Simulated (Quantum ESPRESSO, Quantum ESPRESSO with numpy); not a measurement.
**KAgCl2 (invented, started as alpha-NaFeO2): polar coupling, polarons and model mobilities**

Aim: how strongly do carriers in KAgCl2 (invented, started as alpha-NaFeO2) couple to the lattice, and what mobility can be expected? The cell was relaxed beforehand at this level; its volume lies 10.5 % under that of the starting entry.

Main program and level: Quantum ESPRESSO 7.5; DFT PBE, scalar-relativistic, plane waves, GBRV ultrasoft pseudopotentials.

This is a report of a sequence of runs, with most program output left out.

## Step 1: The structure

The structure is trigonal, space group R-3m (No. 166). The conventional cell has a = 4.231 Å, b = 4.231 Å, c = 20.139 Å, α = 90.00°, β = 90.00°, γ = 120.00°. K has 6 Cl at 3.10 Å nearest. Nearest to Ag lie 6 Cl at 2.84 Å. Nearest to Cl lie 3 Ag at 2.84 Å and 3 K at 3.10 Å. Farther neighbours and most contacts between anions are not listed.

## Step 2: Ground state

The self-consistent density of the unstrained cell, on which its band runs build.

scf.in

```
&CONTROL
  calculation = 'scf'
  prefix      = 'x'
  outdir      = './tmp'
  pseudo_dir  = './pseudo'
  tprnfor     = .true.
  tstress     = .true.
/
&SYSTEM
  ibrav       = 0
  nat         = 4
  ntyp        = 3
  ecutwfc     = 40.0
  ecutrho     = 240.0
  occupations = 'fixed'
  nbnd        = 23
/
&ELECTRONS
  conv_thr         = 1.0d-12
  mixing_beta      = 0.7
  electron_maxstep = 100
/
ATOMIC_SPECIES
 K      39.0983  K.upf
 Ag    107.8682  Ag.upf
 Cl     35.4500  Cl.upf
CELL_PARAMETERS angstrom
     2.115477599    1.221371561    6.713040759
    -2.115477599    1.221371561    6.713040759
     0.000000000   -2.442743122    6.713040759
ATOMIC_POSITIONS crystal
 K      0.000000000   0.000000000   0.000000000
 Ag     0.500000000   0.500000000   0.500000000
 Cl     0.238412762   0.238412762   0.238412762
 Cl     0.761587238   0.761587238   0.761587238
K_POINTS automatic
 6 6 6 0 0 0
```

Launch:

```
$ OMP_NUM_THREADS=1 mpirun -n 4 pw.x -nk 4 -in scf.in > scf.out
```

Wall time 39 s (4 MPI ranks of Intel Xeon Platinum 8559C (Emerald Rapids), shared host); peak memory 0.15 GiB; 2.6 min of CPU time.

Numbers from this step:

```
free energy                  : -5708.1000 eV
energy per atom              : -1427.0250 eV
volume per atom              : 26.02 Å³
pressure                     : -0.2063 GPa
gap on the ground-state mesh : 2.553 eV
```

At this level the gap is 2.55 eV on the k-mesh of the self-consistent run, which can miss the band edges.

## Step 3: Curvature at the band edges

The curvature is taken from levels at small steps around each extremum, in 13 directions and at two step lengths.

bands.in

```
&CONTROL
  verbosity = 'high'
  calculation = 'bands'
  prefix      = 'x'
  outdir      = './tmp'
  pseudo_dir  = './pseudo'
/
&SYSTEM
  nbnd = 31
  ibrav       = 0
  nat         = 4
  ntyp        = 3
  ecutwfc     = 40.0
  ecutrho     = 240.0
  occupations = 'fixed'
/
&ELECTRONS
  diago_full_acc = .true.
  diago_thr_init = 1.0d-9
  conv_thr         = 1.0d-12
  mixing_beta      = 0.7
  electron_maxstep = 100
/
ATOMIC_SPECIES
 K      39.0983  K.upf
 Ag    107.8682  Ag.upf
 Cl     35.4500  Cl.upf
CELL_PARAMETERS angstrom
     2.115477599    1.221371561    6.713040759
    -2.115477599    1.221371561    6.713040759
     0.000000000   -2.442743122    6.713040759
ATOMIC_POSITIONS crystal
 K      0.000000000   0.000000000   0.000000000
 Ag     0.500000000   0.500000000   0.500000000
 Cl     0.238412762   0.238412762   0.238412762
 Cl     0.761587238   0.761587238   0.761587238
K_POINTS crystal
 159
   0.000000000  0.000000000  0.000000000 1
   0.002693510 -0.002693510  0.000000000 1
   0.001555099  0.001555099 -0.003110197 1
   0.008547309  0.008547309  0.008547309 1
   0.003004220 -0.000804978 -0.002199241 1
   0.000804978 -0.003004220  0.002199241 1
   0.007948459  0.004139261  0.006043860 1
  -0.004139261 -0.007948459 -0.006043860 1
      [... 151 more points cut here ...]
```

Launch:

```
$ OMP_NUM_THREADS=1 mpirun -n 4 pw.x -nk 4 -in bands.in > bands.out
```

Wall time 1.8 min (4 MPI ranks); peak memory 0.12 GiB.

Numbers from this step:

* gap: 2.553 eV
* least direct gap at the extrema: 2.661 eV

Principal masses from central differences at 0.008 and 0.03 1/Å; none where several bands meet, where no mass tensor could be fitted or where the gap at the point is too small for a parabola; 0.04 and 0.08 1/Å away from Γ, extrapolated to zero step, since the plane-wave count jumps with k. Band extrema:

```csv
band,point,k1,k2,k3,valleys in the zone,degeneracy,E - E_VBM (eV),direct gap there (eV),m1 (m_e),m2 (m_e),m3 (m_e),DOS mass of one valley (m_e),conductivity mass (m_e),non-parabolicity (1/eV)
conduction,Γ,0,0,0,1,1,2.553,2.661,0.378,0.378,0.432,0.395,0.395,-
valence,T,-0.5,-0.5,0.5,1,2,0,3.525,-,-,-,-,-,-
valence,L,0,0,0.5,3,1,-0.0791,4.731,1.03,3.44,26.7,4.55,2.3,-
```

The refined gap is 2.553 eV, within a few meV of the value on the ground-state mesh.

## Step 4: Deformation potentials

Levels of different cells share no zero. Differences between bands need none; single edges are taken against the potential at the nuclei and a deep semicore band.

This step: DFT PBE, scalar-relativistic, plane waves, GBRV ultrasoft pseudopotentials (Quantum ESPRESSO with numpy post-processing).

Numbers from this step:

```
modulus for uniform scaling (Voigt)     : 28.3 GPa
conduction volume potential             : -2.754 eV, from the deepest semicore band
valence volume potential                : -1.523 eV, from the deepest semicore band
bulk modulus                            : 28 GPa
volume deformation potential of the gap : -1.232 eV, dE_gap/dlnV
pressure coefficient of the gap         : 41.6 meV/GPa
```

Central differences at +-0.01; hydro per unit volume strain; mean over a degenerate set; potential at the nuclei: smooth potential under a Gaussian of 0.2 Å, mean over atoms; neither reference gives absolute potentials. Deformation, by row:

```csv
strain,band,point,kx (Å⁻¹),ky (Å⁻¹),kz (Å⁻¹),"dE/d(strain), from the electrostatic potential at the nuclei (eV)",the same from the deepest semicore band (eV),lowest branch less the mean (eV),highest branch less the mean (eV)
hydro,conduction,Γ,0,0,0,-2.735,-2.754,-,-
hydro,valence,T,0,0,-0.468,-1.503,-1.523,0,0
zz,conduction,Γ,0,0,0,-1.721,-3.05,-,-
zz,valence,T,0,0,-0.468,-0.95,-2.279,0,0
```

One per cent more volume, by uniform scaling, moves the gap of 2.55 eV by -12 meV.

## Step 5: Zone-centre phonons and dielectric response

Polar scattering is set by the two dielectric constants and the longitudinal optical modes, which linear response at the zone centre gives.

This step: DFT PBE, scalar-relativistic, plane waves, GBRV ultrasoft pseudopotentials (Quantum ESPRESSO 7.5).

ph.in

```
phonons
&INPUTPH
  prefix = 'x'
  outdir = './tmp'
  fildyn = 'g.dyn'
  tr2_ph = 1.0d-16
  epsil  = .true.
/
0.000000000 0.000000000 0.000000000
```

scf.in is that of step 2.

Launch:

```
$ OMP_NUM_THREADS=1 mpirun -n 4 ph.x -nk 4 -in ph.in > ph.out
```

The job ended after 20 min (4 MPI ranks; peak memory 0.32 GiB; 81 min of CPU time).

ε∞:

```
3.32 0.00 0.00
0.00 3.32 0.00
0.00 0.00 2.99
```

Born charge (rows field, columns displacement), before the sum rule (e), principal values of the symmetric part by kind of site:

```csv
atom,atoms with these values,low,middle,high,mean
K1,1,1.09,1.09,1.44,1.20
Ag2,1,0.89,1.51,1.51,1.30
Cl3,2,-1.31,-1.31,-1.17,-1.26
```

In full for Cl3:

```
-1.31  0.00  0.00
 0.00 -1.31  0.00
 0.00  0.00 -1.17
```

Normalised displacements of the dynamical-matrix file; no sum rule. Modes at Γ, with each element's share of the kinetic energy:

```csv
mode,frequency (cm⁻¹),symmetry,K %,Ag %,Cl %
1,1.7,A_2u L_2' I,18,49,33
2,5.7,E_u L_3' I,18,49,33
3,5.7,E_u L_3' I,18,49,33
4,61.9,E_u L_3' I,26,50,24
5,61.9,E_u L_3' I,26,50,24
6,84.2,A_2u L_2' I,7,49,44
7,89.9,E_g L_3 R,0,0,100
8,89.9,E_g L_3 R,0,0,100
9,132.9,E_u L_3' I,56,1,44
10,132.9,E_u L_3' I,56,1,44
11,144.9,A_2u L_2' I,75,2,23
12,171.3,A_1g L_1 R,0,0,100
```

Displacements in mode 4 (61.9 cm⁻¹), the largest set to 1:
```
K1  -1.00  0.00  0.00
Ag2  0.83  0.00  0.00
Cl3 -0.71  0.00  0.00
Cl4 -0.71  0.00  0.00
```

Displacements in mode 12 (171.3 cm⁻¹), the largest set to 1:
```
K1   0.00  0.00  0.00
Ag2  0.00  0.00  0.00
Cl3  0.00  0.00 -1.00
Cl4  0.00  0.00  1.00
```

The principal values of the ε∞ are 2.99, 3.32 and 3.32. Mean Born charge (rows field, columns displacement), before the sum rule: K1 1.20, Ag2 1.30, Cl3 -1.26 e.

## Step 6: Modes, infrared intensities and the static constant

The dynamical matrix is diagonalised with the sum rule, and the modes' dipoles give the ionic part of the static constant.

dynmat.in

```
&INPUT
  fildyn = 'g.dyn'
  asr    = 'simple'
  fileig = 'dynmat.eig'
  lperm  = .true.
/
```

Launch:

```
$ dynmat.x -in dynmat.in > dynmat.out
```

Elapsed: 0.55 s, on 1 thread; peak memory 0.18 GiB.

Unit eigenvectors of the mass-weighted matrix after the sum rule; no LO-TO term. The modes at Γ (shares of kinetic energy by element, %):

```csv
mode,frequency (cm⁻¹),symmetry,K %,Ag %,Cl %
1,0.0,A_2u L_2' I,18,50,33
2,0.0,E_u L_3' I,18,50,33
3,0.0,E_u L_3' I,18,50,33
4,61.6,E_u L_3' I,26,50,24
5,61.6,E_u L_3' I,26,50,24
6,84.2,A_2u L_2' I,7,49,44
7,89.8,E_g L_3 R,0,0,100
8,89.8,E_g L_3 R,0,0,100
9,132.8,E_u L_3' I,56,1,44
10,132.8,E_u L_3' I,56,1,44
11,145.0,A_2u L_2' I,75,2,23
12,171.3,A_1g L_1 R,0,0,100
```

Each mode apart, no LO-TO term. Lines of the infrared spectrum (strongest = 100):

```csv
position (cm⁻¹),lines merged,label,"IR intensity, relative"
62,2,E_u L_3' I,22
84,1,A_2u L_2' I,14
90,2,E_g L_3 R,0.0
133,2,E_u L_3' I,100
145,1,A_2u L_2' I,43
171,1,A_1g L_1 R,0.0
```

ε₀ (ions relaxed, fixed cell):

```
9.91 0.00 0.00
0.00 9.91 0.00
0.00 0.00 7.60
```

The highest mode in this list at Γ, 171.3 cm⁻¹, is mostly motion of Cl (100 % of the kinetic energy). The infrared spectrum is led by the line at 133 cm⁻¹ (E_u L_3' I), followed by 145 (A_2u L_2' I) and 62 (E_u L_3' I).

## Step 7: Zone-centre modes with the field of longitudinal waves

dynmat.in

```
&INPUT
  fildyn = 'g.dyn'
  asr    = 'simple'
  fileig = 'dynmat.eig'
  q(1)   = 1.0
  q(2)   = 0.0
  q(3)   = 0.0
/
```

Launch:

```
$ dynmat.x -in dynmat.in > dynmat.out
```

The job ended after 0.55 s (1 thread; peak memory 0.18 GiB).

## Step 8: Zone-centre modes with the field of longitudinal waves

dynmat.in

```
&INPUT
  fildyn = 'g.dyn'
  asr    = 'simple'
  fileig = 'dynmat.eig'
  q(1)   = 0.0
  q(2)   = 0.0
  q(3)   = 1.0
/
```

Launch:

```
$ dynmat.x -in dynmat.in > dynmat.out
```

It took 0.56 s on 1 thread; peak memory 0.18 GiB.

## Step 9: Polaron and mobility models

The masses and dielectric data now enter closed formulas: Feynman's polaron for polar coupling.

This step: DFT PBE, scalar-relativistic, plane waves, GBRV ultrasoft pseudopotentials (Quantum ESPRESSO with numpy post-processing).

Numbers from this step:

| Quantity | Value |
| --- | --- |
| electron hydrogenic level | 64.2 meV, effective-mass donor or acceptor, conductivity mass and static constant |
| electron bohr radius | 12.3 Å |

Isotropic Froehlich model, one effective LO mode; binding, v, w, mass and radius near 0 K, while the mobility takes v and w at 300 K. Polarons, by row:

```csv
carrier,Froehlich alpha,alpha hw (meV),Feynman binding energy (meV),v,w,model mass v²/w² (band masses),radius (Å),Hellwarth mobility at 300 K (cm²/Vs)
electron,3.1,70.6,74.3,3.4,2.48,1.88,28.3,17.7
hole,8.98,205,263,9.94,1.27,61.5,3.94,0.168
```

Polar modes alone. The electron mobility, Hellwarth polaron by temperature:

```csv
temperature (K),"electron mobility, Hellwarth polaron (cm²/Vs)"
100,59.1
150,31.3
200,23.4
300,17.7
400,15.3
500,13.9
700,12.2
```

Polar modes alone. Table of hole mobility, Hellwarth polaron by temperature:

```csv
temperature (K),"hole mobility, Hellwarth polaron (cm²/Vs)"
100,1.03
150,0.334
200,0.208
300,0.168
400,0.176
500,0.189
700,0.21
```

Formulas: α = (e²/4πε₀ħ)(1/ε∞ − 1/ε₀)√(m/2ħω) with the density-of-states mass of one valley; Feynman's variational v and w at temperature (Ōsaka), with Hellwarth's mobility on the conductivity mass; acoustic rate ∝ D² kT g(E)/C; Brooks–Herring impurities; elastic rates added at each energy, and the polar term solved with its in-scattering on Rode's ladder of energies E ± ħω; hydrogenic level 13.6 eV · m/ε₀² on the conductivity mass.

The models took:

| Property | Result |
| --- | --- |
| masses from | DFT PBE, scalar-relativistic, plane waves, GBRV ultrasoft pseudopotentials  |
| coupling from | DFT PBE, scalar-relativistic, plane waves, GBRV ultrasoft pseudopotentials  |
| ε∞ | 3.212  |
| ε static | 9.142  |
| LO energy | 22.76 meV, effective (Hellwarth-Biaggio B) |
| electron DOS mass | 0.395 m_e, one valley and band |
| electron conductivity mass | 0.395 m_e |
| electron valleys or bands | 1  |
| hole DOS mass | 3.31 m_e, one valley and band |
| hole conductivity mass | 2.9 m_e |
| hole valleys or bands | 2  |

## Step 10: What came out

```
electron polaron          : α = 3.1, binding 74.3 meV, Hellwarth mobility (polar modes) 17.7 cm²/Vs at 300 K
hole polaron              : α = 8.98, binding 263 meV, Hellwarth mobility (polar modes) 0.168 cm²/Vs at 300 K
electron hydrogenic level : 64.2 meV, effective-mass donor or acceptor, conductivity mass and static constant
electron bohr radius      : 12.3 Å
```

What this shows: The electron couples with intermediate strength. The hole couples strongly (α over 6): the continuum model fails near the lattice spacing, and a small polaron is likely. No relaxation-time mobility is given for the electron: its polar coupling is too strong for a scattering picture. No relaxation-time mobility is given for the hole: its polar coupling is too strong for a scattering picture. The continuum model cannot tell whether a carrier traps itself on a few atoms, as holes do in many halides and oxides. The polaron radius of the hole lies under the size of the cell, where the continuum picture fails. These are closed-form models on parabolic, isotropic bands, good for trends. They leave out intervalley, optical deformation and piezoelectric scattering, so where polar coupling is weak the mobilities can be several times too high, for holes up to ten times. Semilocal functionals usually give gaps that are too small, and light masses that are too light along with them. Spin–orbit coupling is left out, which can shift and split bands of the heavier elements. The structure was built on a prototype and is not known to exist; its stability against other structures was not tested. Below cubic symmetry pressure strains the axes unequally, so the pressure coefficient is built from the potentials along the axes and differs from −a/B.

[Launcher and loader lines and one remark on files are left out of these logs.]

[Logs are printed without paths, hosts, clocks, repeated set-up lines and the standing remarks that a program may print on its own settings, such as how far it seeks lower states.]

[Hosts, paths, dates, database ids (printed as entryN), source tags and the programs' standing remarks are cut or masked in the printed files.]
